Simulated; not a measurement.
# Slab bands of 1T-BiTeBr, 4 layers

Aim: the slab bands of 1T-BiTeBr, 4 layers, with their weight on the outer layers.

Calculated with an electronic-structure code; plane-wave DFT, PBE-D3(BJ), built-in PAW, in the first sound run; inputs show where later runs differ.

## Step 1: The starting structure

The cell holds 12 atoms: 4 Br, 4 Bi and 4 Te. Its edges and angles: a = 4.296 Å, b = 4.296 Å, c = 75.393 Å, α = 90.0°, β = 90.0°, γ = 120.0°. Vacuum lies along c.

## Step 2: Relaxation

The starting cell is a guess, so the in-plane lattice and the atoms are relaxed first, with the slab cut off from its images along the normal.

Input file input.yaml:

```yaml
crystal:
  lattice:
    - [4.2965, 0.0, 0.0]
    - [-2.14825, 3.7208781474, 0.0]
    - [0.0, 0.0, 75.3932924009]
  atoms:
    - { symbol: Br, position: [0.6666666667, 0.3333333333, 0.3528165325] }
    - { symbol: Bi, position: [0.0, 0.0, 0.3722363734] }
    - { symbol: Te, position: [0.3333333333, 0.6666666667, 0.3940778039] }
    - { symbol: Br, position: [0.6666666667, 0.3333333333, 0.437185087] }
    - { symbol: Bi, position: [0.0, 0.0, 0.4566049279] }
    - { symbol: Te, position: [0.3333333333, 0.6666666667, 0.4784463584] }
    - { symbol: Br, position: [0.6666666667, 0.3333333333, 0.5215536416] }
    - { symbol: Bi, position: [0.0, 0.0, 0.5409734824] }
    - { symbol: Te, position: [0.3333333333, 0.6666666667, 0.562814913] }
    - { symbol: Br, position: [0.6666666667, 0.3333333333, 0.6059221961] }
    - { symbol: Bi, position: [0.0, 0.0, 0.625342037] }
    - { symbol: Te, position: [0.3333333333, 0.6666666667, 0.6471834675] }
  periodic: [true, true, false]
kpoints:
  mp_grid: { grid: [12, 12, 1] }
hamiltonian:
  xc: pbe
  dispersion: d3bj
scf:
  occupations: { method: fermi_dirac, width: 0.1 }
  convergence: { dr2_threshold: 1.0e-09 }
relax:
  f_tol: 0.01
  max_steps: 60
  cell: {}
output:
  write_potential: true
  write_density: true
  volumetric_format: npy
```

The run is started by

```
dft run input.yaml --threads 4 --pin off --max-ram 12288MiB --backend cpu --events-out ev --progress --plain --runs-dir out
```

Numbers of over 12 decimals in the logs are rounded to 6 here.

What it wrote:

```text
Warning: relax.cell: scf.convergence.dr2_threshold = 1e-9 eV is looser than the 1.15784508828e-10 eV advised for a relaxation that steers and ends on the stress (1e-10 eV for each atom of the cell: 12, times the square of relax.cell.stress_2d_tol = 0.05 N/m over 32.2 Å (the atoms' height at the walk's start and 5 Å past either face), 1.553e-2 GPa, over a crystal's default 0.05). What an SCF threshold leaves in a stress goes as its square root, and in the free energy as the threshold itself, and one threshold admits the most on a small cell: [figures from the program's tests cut] Set scf.convergence.dr2_threshold to 1.15784508828e-10 eV or tighter. [rest of the remark cut]
Engine: dft, aarch64-unknown-linux-gnu
Pseudopotentials: kind: paw
Pseudopotential: Br, paw, valence charge 7, recommended cutoff 420 eV (normal), Br.paw
Pseudopotential: Bi, paw, valence charge 15, recommended cutoff 420 eV (normal), Bi.paw
Pseudopotential: Te, paw, valence charge 16, recommended cutoff 420 eV (normal), Te.paw
Functional definition: PBE
  parameter kappa = 0.804
  parameter beta = 0.066725
  exchange = pbe_x(kappa = kappa, mu = beta*pi^2/3)
  correlation = pbe_c(beta = beta)
Crystal: 12 atoms, lattice volume = 1205.294 Å³
Basis set: ecut = 420 eV, 23489 PW (Γ), exchange–correlation on 60×60×1024 points (8 copies of the dense FFT grid, shifted against one another)
Bands: 92, of which v1, the nominal top of the filled ones, is band 76 counted from 1 (75 counted from 0)
Symmetry: 6 space group operations
Space group: P3m1 (ITA 156), of the structure as read, at distance tolerance 1.1e-4 Å
k-points: 19 of 144 (time reversal used)
Non-local potential: Br, projectors of the file, l = 0: 2, l = 1: 2, l = 2: 2
Non-local potential: Bi, projectors of the file, l = 0: 2, l = 1: 2, l = 2: 2, l = 3: 2
Non-local potential: Te, projectors of the file, l = 0: 2, l = 1: 2, l = 2: 2, l = 3: 2
PAW form: soft (Blöchl's): semilocal exchange-correlation on the pseudo side does not see the compensation charge
PAW one-centre angular grid: Br, 110 points (default); XC on 64 Gauss nodes
PAW one-centre angular grid: Bi, 590 points (default); XC on 64 Gauss nodes
PAW one-centre angular grid: Te, 590 points (default); XC on 64 Gauss nodes
Initial density: superposition of atomic densities (neutral atoms: chi_scale 0, normalization atom), corrected by the library's trained network
Initial wavefunctions: pseudopotential atomic-orbital guess
Functional: x = pbe(κ = 0.804, μ = 0.219515), c = pbe(β = 0.066725)
SCF iter   1: F=—  HF=-88647.182232 eV  |F-HF|=—  |Δ(HF+E_count)|=         —  Δρ=1.01e-3  dr2=2.60e-1  ethr=1.77e-3  ⟨swp⟩=18.2  Hψ=12013  notcnv=0  defer=1
preconditioner: auto → LDOS  [insulator: Δε(μ)=0.341 eV  Ē_g=8.302 eV  σ=0.100 eV  W_gap=0.61  n_scr=184 (ndim 8)  ℏωp=8.6 eV  f_vac=0.660  D(μ)=0.20/eV (n_scr^D=4)  ε∞_Penn≈2.1  β→1.0]
SCF iter   2: F=—  HF=-88647.346852 eV  |F-HF|=—  |Δ(HF+E_count)|=   1.65e-1  Δρ=3.19e-3  dr2=1.68e0  ethr=1.71e-4  ⟨swp⟩=3.6  Hψ=4225  notcnv=0  defer=65
preconditioner: auto → Resta (q_TF=auto, 1.932 Å⁻¹)  ε∞=1.9  [insulator: Δε(μ)=1.076 eV  Ē_g=9.354 eV  σ=0.100 eV  W_gap=0.97  n_scr=184 (ndim 8)  ℏωp=9.1 eV  f_vac=0.660  D(μ)=0.01/eV (n_scr^D=0)  ε∞_Penn≈1.9  vacuum switching on, ρ_ref=6.3e-3 e/Å³  β→0.5]
SCF iter   3: F=—  HF=-88647.182174 eV  |F-HF|=—  |Δ(HF+E_count)|=   1.65e-1  Δρ=9.93e-4  dr2=1.68e-1  ethr=1.71e-4  ⟨swp⟩=3.7  Hψ=4103  notcnv=0  defer=61
SCF iter   4: F=—  HF=-88647.167491 eV  |F-HF|=—  |Δ(HF+E_count)|=   1.47e-2  Δρ=3.46e-4  dr2=6.90e-3  ethr=1.11e-4  ⟨swp⟩=2.4  Hψ=2825  notcnv=0  defer=52
SCF iter   5: F=—  HF=-88647.166789 eV  |F-HF|=—  |Δ(HF+E_count)|=   7.02e-4  Δρ=1.72e-4  dr2=5.92e-4  ethr=4.54e-6  ⟨swp⟩=2.7  Hψ=2745  notcnv=0  defer=52
SCF iter   6: F=—  HF=-88647.167119 eV  |F-HF|=—  |Δ(HF+E_count)|=   3.30e-4  Δρ=5.65e-5  dr2=2.50e-4  ethr=3.89e-7  ⟨swp⟩=2.9  Hψ=3019  notcnv=0  defer=51
SCF iter   7: F=—  HF=-88647.167134 eV  |F-HF|=—  |Δ(HF+E_count)|=   1.50e-5  Δρ=3.46e-5  dr2=8.17e-5  ethr=1.65e-7  ⟨swp⟩=2.0  Hψ=2110  notcnv=0  defer=46
SCF iter   8: F=—  HF=-88647.167141 eV  |F-HF|=—  |Δ(HF+E_count)|=   6.44e-6  Δρ=1.65e-5  dr2=6.45e-6  ethr=5.38e-8  ⟨swp⟩=2.1  Hψ=1988  notcnv=0  defer=46
SCF iter   9: F=—  HF=-88647.166799 eV  |F-HF|=—  |Δ(HF+E_count)|=   3.42e-4  Δρ=4.66e-6  dr2=8.93e-7  ethr=4.24e-9  ⟨swp⟩=2.8  Hψ=3291  notcnv=0  defer=48
SCF iter  10: F=—  HF=-88647.166799 eV  |F-HF|=—  |Δ(HF+E_count)|=   1.82e-7  Δρ=2.91e-6  dr2=1.07e-6  ethr=5.88e-10  ⟨swp⟩=2.8  Hψ=3176  notcnv=0  defer=48
SCF iter  11: F=—  HF=-88647.166799 eV  |F-HF|=—  |Δ(HF+E_count)|=   5.09e-8  Δρ=1.12e-6  dr2=6.65e-8  ethr=5.88e-10  ⟨swp⟩=2.3  Hψ=2010  notcnv=0  defer=48
SCF iter  12: F=—  HF=-88647.166799 eV  |F-HF|=—  |Δ(HF+E_count)|=   1.87e-8  Δρ=5.11e-7  dr2=1.22e-8  ethr=4.38e-11  ⟨swp⟩=3.0  Hψ=2617  notcnv=0  defer=48
SCF iter  13: F=—  HF=-88647.166799 eV  |F-HF|=—  |Δ(HF+E_count)|=   9.33e-9  Δρ=2.77e-7  dr2=4.92e-9  ethr=8.05e-12  ⟨swp⟩=2.7  Hψ=2636  notcnv=0  defer=48
SCF iter  14: F=-88647.166799 eV  HF=-88647.166799 eV  |F-HF|=1.46e-11  |Δ(HF+E_count)|=   3.09e-9  Δρ=1.46e-7  dr2=7.68e-10  ethr=1.00e-12  ⟨swp⟩=9.6  Hψ=13244  notcnv=0
SCF 1 converged in 14 iterations: F = -88647.166799 eV  dr2 = 7.68e-10
  greatest PAW one-centre occupation: 0.998 electrons in one spin orbital (limit 2), on the Te atom at site 5 (counted from 0), in its partial waves of l = 2
relax step   1: F+E_penalty+E_count = -88647.16679903 eV  Δ(F+E_penalty+E_count) = +0.000e0 eV  max|allowed force component| = 1.628e0 eV/Å  Δτ_max = 0.0000 Å  P = +12.780 N/m  Ω = 1205.294 Å³  fix = [c, alpha, beta]  reactions: c +0.000 N/m  (14 SCF iters, accepted)
Crystal: 12 atoms, lattice volume = 1229.344 Å³
Basis set: ecut = 420 eV, 24197 PW (Γ), exchange–correlation on 60×60×1024 points (8 copies of the dense FFT grid, shifted against one another)
Initial density: handed on by an earlier stage of this run
Initial wavefunctions: those handed on with the density
iter 1 solved again at ethr=5.79e-4 eV; its pass at ethr=3.10e-3 eV (dr2=8.80e-1 eV) is discarded
SCF iter   1: F=—  HF=-88648.489863 eV  |F-HF|=—  |Δ(HF+E_count)|=         —  Δρ=2.78e-3  dr2=8.96e-1  ethr=5.79e-4  ⟨swp⟩=2.0  Hψ=10035  notcnv=0
preconditioner: auto → Resta (q_TF=auto, 1.926 Å⁻¹)  ε∞=2.0  [insulator: Δε(μ)=1.133 eV  Ē_g=8.935 eV  σ=0.100 eV  W_gap=0.98  n_scr=184 (ndim 8)  ℏωp=9.0 eV  f_vac=0.656  D(μ)=0.01/eV (n_scr^D=0)  ε∞_Penn≈2.0  vacuum switching on, ρ_ref=5.8e-3 e/Å³]
[...]
relax step   4: F+E_penalty+E_count = -88648.48192135 eV  Δ(F+E_penalty+E_count) = -8.929e-3 eV  max|allowed force component| = 1.878e-2 eV/Å  Δτ_max = 0.0851 Å  P = -0.186 N/m  Ω = 1205.090 Å³  energy of the carried Pulay correction = +1.042e-5 eV  fix = [c, alpha, beta]  reactions: c -0.000 N/m  (13 SCF iters, accepted)
[...]
relax step   5: F+E_penalty+E_count = -88648.48554583 eV  Δ(F+E_penalty+E_count) = -3.624e-3 eV  max|allowed force component| = 1.626e-2 eV/Å  Δτ_max = 0.1028 Å  P = +0.018 N/m  Ω = 1196.469 Å³  energy of the carried Pulay correction = +4.530e-4 eV  fix = [c, alpha, beta]  reactions: c +0.000 N/m  (13 SCF iters, accepted)
[...]
relax step   6: F+E_penalty+E_count = -88648.48579296 eV  Δ(F+E_penalty+E_count) = -2.471e-4 eV  max|allowed force component| = 9.005e-3 eV/Å  Δτ_max = 0.0195 Å  P = +0.008 N/m  Ω = 1196.567 Å³  energy of the carried Pulay correction = +4.480e-4 eV  fix = [c, alpha, beta]  reactions: c +0.000 N/m  (11 SCF iters, accepted)
Initial wavefunctions: pseudopotential atomic-orbital guess (no wavefunctions were taken with the density)
iter 1 solved again at ethr=2.61e-6 eV; its pass at ethr=3.10e-3 eV (dr2=3.96e-3 eV) is discarded
SCF iter   1: F=—  HF=-88648.485688 eV  |F-HF|=—  |Δ(HF+E_count)|=         —  Δρ=4.72e-6  dr2=8.99e-8  ethr=2.61e-6  ⟨swp⟩=5.2  Hψ=17600  notcnv=0
eigensolver tolerance schedule: the retry pair's looser diagonalisation over-reported the residual by 44048.63 of it (diagonalisation noise at an unbounded share of the residual, at the tolerance the schedule requests for it); recorded, not acted on — ethr = c·dr2/N_el stays at c = 1.0e-1
preconditioner: auto → LDOS  [insulator: Δε(μ)=0.289 eV  Ē_g=8.172 eV  σ=0.100 eV  W_gap=0.60  n_scr=184 (ndim 8)  ℏωp=8.8 eV  f_vac=0.647  D(μ)=0.43/eV (n_scr^D=6)  ε∞_Penn≈2.2  β→1.0]
SCF iter   2: F=—  HF=-88648.485363 eV  |F-HF|=—  |Δ(HF+E_count)|=   3.25e-4  Δρ=3.28e-6  dr2=3.97e-7  ethr=5.91e-11  ⟨swp⟩=6.9  Hψ=7767  notcnv=0
SCF iter   3: F=—  HF=-88648.485363 eV  |F-HF|=—  |Δ(HF+E_count)|=   5.22e-8  Δρ=1.94e-6  dr2=4.47e-7  ethr=5.91e-11  ⟨swp⟩=2.9  Hψ=3336  notcnv=0
SCF iter   4: F=—  HF=-88648.485363 eV  |F-HF|=—  |Δ(HF+E_count)|=   2.81e-8  Δρ=1.17e-6  dr2=1.79e-7  ethr=5.91e-11  ⟨swp⟩=3.1  Hψ=3521  notcnv=0
SCF iter   5: F=—  HF=-88648.485363 eV  |F-HF|=—  |Δ(HF+E_count)|=   1.07e-8  Δρ=6.45e-7  dr2=4.74e-8  ethr=5.91e-11  ⟨swp⟩=2.1  Hψ=1979  notcnv=0
SCF iter   6: F=—  HF=-88648.485363 eV  |F-HF|=—  |Δ(HF+E_count)|=   2.37e-9  Δρ=3.89e-7  dr2=1.11e-8  ethr=3.12e-11  ⟨swp⟩=2.0  Hψ=2090  notcnv=0
SCF iter   7: F=—  HF=-88648.485363 eV  |F-HF|=—  |Δ(HF+E_count)|=   1.89e-9  Δρ=1.89e-7  dr2=1.63e-9  ethr=7.28e-12  ⟨swp⟩=2.3  Hψ=2351  notcnv=0
SCF iter   8: F=-88648.485363 eV  HF=-88648.485363 eV  |F-HF|=2.33e-9  |Δ(HF+E_count)|=  8.73e-11  Δρ=9.04e-8  dr2=2.47e-10  ethr=1.00e-12  ⟨swp⟩=19.5  Hψ=13400  notcnv=0
SCF 7 converged in 8 iterations: F = -88648.485363 eV  dr2 = 2.47e-10
relax step   7: F+E_penalty+E_count = -88648.48536286 eV  Δ(F+E_penalty+E_count) = +4.301e-4 eV  max|allowed force component| = 9.018e-3 eV/Å  Δτ_max = 0.0000 Å  P = +0.006 N/m  Ω = 1196.567 Å³  fix = [c, alpha, beta]  reactions: c +0.000 N/m  stress off target by 5.87e-3 N/m on what of the cell is left free  SCF on the basis re-selected at this cell (its energy is not comparable with the rows above)  (8 SCF iters)
basis re-selected at this cell: Δ(F+E_penalty+E_count) = +4.301e-4 eV, ΔP = -0.002 N/m vs the last step (what re-selecting the basis moved, of the pressure what is left beyond the Pulay correction that the steps carried, after the strain that the cell walked since its last selection, with what the two solves' SCF thresholds leave and, on support functions, any second-order correction that the steps lacked; it is no m [...]
WARN: The output density's exchange-correlation potential varies sharply where the density is thin. Do not read a vacuum level from v_tot or v_xc, or from such a field of the output density. On a cell that repeats whose density bears no net charge and no dipole along the vacuum's axis use v_es (v_loc + v_h of the components); under efield.dipole_correction with no amplitude use v_es + v_field, which holds any externa [...]
SCF converged after 8 iterations
Free energy (F): -88648.485363 eV
Harris-Foulkes:  -88648.485363 eV  (|F-HF|=2.33e-9)
Internal energy: -88648.466269 eV  (E = F + TS)
E sigma→0 (E₀):  -88648.475816 eV
Entropy (-TS):   -0.019094 eV (-1.591 meV/atom)
Fermi energy:    -5.039539 eV
--- Per-component energies (eV) ---
  E_band       = -3602.903147
  E_kinetic    = 2456.928377
  E_local      = -1366084.545674  (includes V_loc(G=0)·N_el)
  E_nonlocal   = 1286.942952
  E_hartree    = 681426.766836
  E_xc         = -2160.251594
  E_vxc        = -1406.631069  (∫ρ·V_xc dr)
  E_paw        = -70286.576722  (= ΣΔE_a)
  E_vpaw       = -2709.121549  (= ΣTr[D̂ρ^β])
  E_aug_tail   = -0.002498  (compensation charges beyond the density's cutoff)
  E_ewald      = 664716.171611
  E_disp       = -3.899556  (pairwise vdW)
  E_smearing   = -0.019094  (= −TS)
  E_closure    = 0.000000  (closes the sum)
  Σ components = -88648.485363   (vs F -88648.485363, Δ=0.00e0)
--- Forces (eV/Å), atoms counted from 1 ---
  atom   1  Br     0.00000000     0.00000000     0.00401231
  atom   2  Bi     0.00000000    -0.00000000    -0.00667777
  atom   3  Te     0.00000000    -0.00000000     0.00100375
  atom   4  Br    -0.00000000     0.00000000     0.00524461
  atom   5  Bi     0.00000000    -0.00000000    -0.00901724
  atom   6  Te     0.00000000    -0.00000000     0.00263824
  atom   7  Br     0.00000000     0.00000000     0.00609423
  atom   8  Bi    -0.00000000    -0.00000000    -0.00851463
  atom   9  Te     0.00000000    -0.00000000     0.00347609
  atom  10  Br     0.00000000     0.00000000     0.00619981
  atom  11  Bi     0.00000000    -0.00000000    -0.00663987
  atom  12  Te     0.00000000    -0.00000000     0.00218507
  max |Σ_I F_I| component: 4.60e-6 eV/Å
--- 2D stress c σ (N/m, compression-positive) ---
        0.005868       0.000000      -0.000000
        0.000000       0.005868      -0.000000
       -0.000000      -0.000000       0.000000
  P = ½ c Tr σ = 0.0059 N/m
--- Band table (eV; the first three rows and the last of 19) ---
  k-point 0: bands = [... 72 lower, -6.0303, -5.5511, -5.5511, -5.4369, -5.1351, -4.5710, -4.2882, -4.2882, ... 12 higher]
  k-point 1: bands = [... 72 lower, -6.0128, -5.7322, -5.6072, -5.3149, -4.8460, -4.3535, -4.2216, -4.1763, ... 12 higher]
  k-point 2: bands = [... 72 lower, -6.1828, -5.8821, -5.7359, -5.3425, -4.6851, -4.0900, -3.9207, -3.8165, ... 12 higher]
  k-point 18: bands = [... 72 lower, -6.5336, -6.3988, -6.2071, -5.7522, -4.0920, -3.3671, -3.1973, -2.9211, ... 12 higher]
  the weakly bound empty levels are not read free of the cell's end (no_gap_told)
--- Relaxed structure (6 steps of the walk, 6 accepted, 1 SCFs on fresh bases) ---
  F+E_penalty+E_count = -88648.48536286 eV   max|allowed force component| = 9.018e-3 eV/Å   (the final SCF, on the basis selected at the relaxed cell)
  cell:  # Å, volume = 1196.5667 Å³
    - [4.280917, -1.1533903067549602e-18, 0]
    - [-2.140458, 3.707383, 0]
    - [0, 0, 75.3932924009]
  atoms:
    - { symbol: Br, position: [0.666667, 0.333333, 0.345578] }
    - { symbol: Bi, position: [2.9574971317891545e-18, 0, 0.369959] }
    - { symbol: Te, position: [0.333333, 0.666667, 0.393336] }
    - { symbol: Br, position: [0.666667, 0.333333, 0.432278] }
    - { symbol: Bi, position: [-1.5624215081013727e-19, 0, 0.456725] }
    - { symbol: Te, position: [0.333333, 0.666667, 0.480016] }
    - { symbol: Br, position: [0.666667, 0.333333, 0.518807] }
    - { symbol: Bi, position: [-2.9514829512418412e-18, 0, 0.543246] }
    - { symbol: Te, position: [0.333333, 0.666667, 0.566536] }
    - { symbol: Br, position: [0.666667, 0.333333, 0.605552] }
    - { symbol: Bi, position: [-5.928787589651992e-18, 0, 0.629907] }
    - { symbol: Te, position: [0.333333, 0.666667, 0.653217] }
```

The job ended after 13 min (4 threads of Arm Neoverse V1, shared host; peak memory 3.4 GiB).

Step by step:

```
step  energy less that of the first step (eV)  largest force component (eV/Å)  volume (Å³)
   1                                   0.0000                          1.6278      1205.29
   2                                  -1.2260                          0.3499      1229.34
   3                                  -1.3062                          0.1359      1210.50
   4                                  -1.3151                          0.0188      1205.09
   5                                  -1.3187                          0.0163      1196.47
   6                                  -1.3190                          0.0090      1196.57
  7*                                  -1.3186                          0.0090      1196.57
```

Relaxation steps marked * repeat the geometry before them on a plane-wave basis chosen anew for their cell, so energy and pressure can jump there.

The run keeps the 6 symmetry operations that it works with, so distortions that break them were not tested.

```
cell as run  before  after  change
      a (Å)   4.296  4.281  -0.4 %
      b (Å)   4.296  4.281  -0.4 %
```

The atoms that moved most (Å, along periodic axes as changes of fractional coordinates times the final cell, across vacuum about the mean position):

```
atom     dx     dy      dz  length
 Br1  0.000  0.000  -0.546   0.546
Te12  0.000  0.000   0.455   0.455
 Br4  0.000  0.000  -0.370   0.370
Bi11  0.000  0.000   0.344   0.344
 Te9  0.000  0.000   0.281   0.281
 Br7  0.000  0.000  -0.207   0.207
 Bi2  0.000  0.000  -0.172   0.172
 Bi8  0.000  0.000   0.171   0.171
```

Numbers from this step:

* energy at zero smearing: -88648.4758 eV

The lattice constant a goes from 4.296 to 4.281 Å.

[end of part 1 of 4]

[Logs are printed without paths, hosts, clocks, repeated set-up lines and the standing remarks that a program may print on its own settings, such as how far it seeks lower states.]

[Hosts, paths, dates, database ids (printed as entryN), source tags and the programs' standing remarks are cut or masked in the printed files.]

[Maps of the electrostatic potential energy from the program leave out the sawtooth potential of an applied field or a dipole correction, so their vacuum need not be flat; planar profiles and work functions include it.]
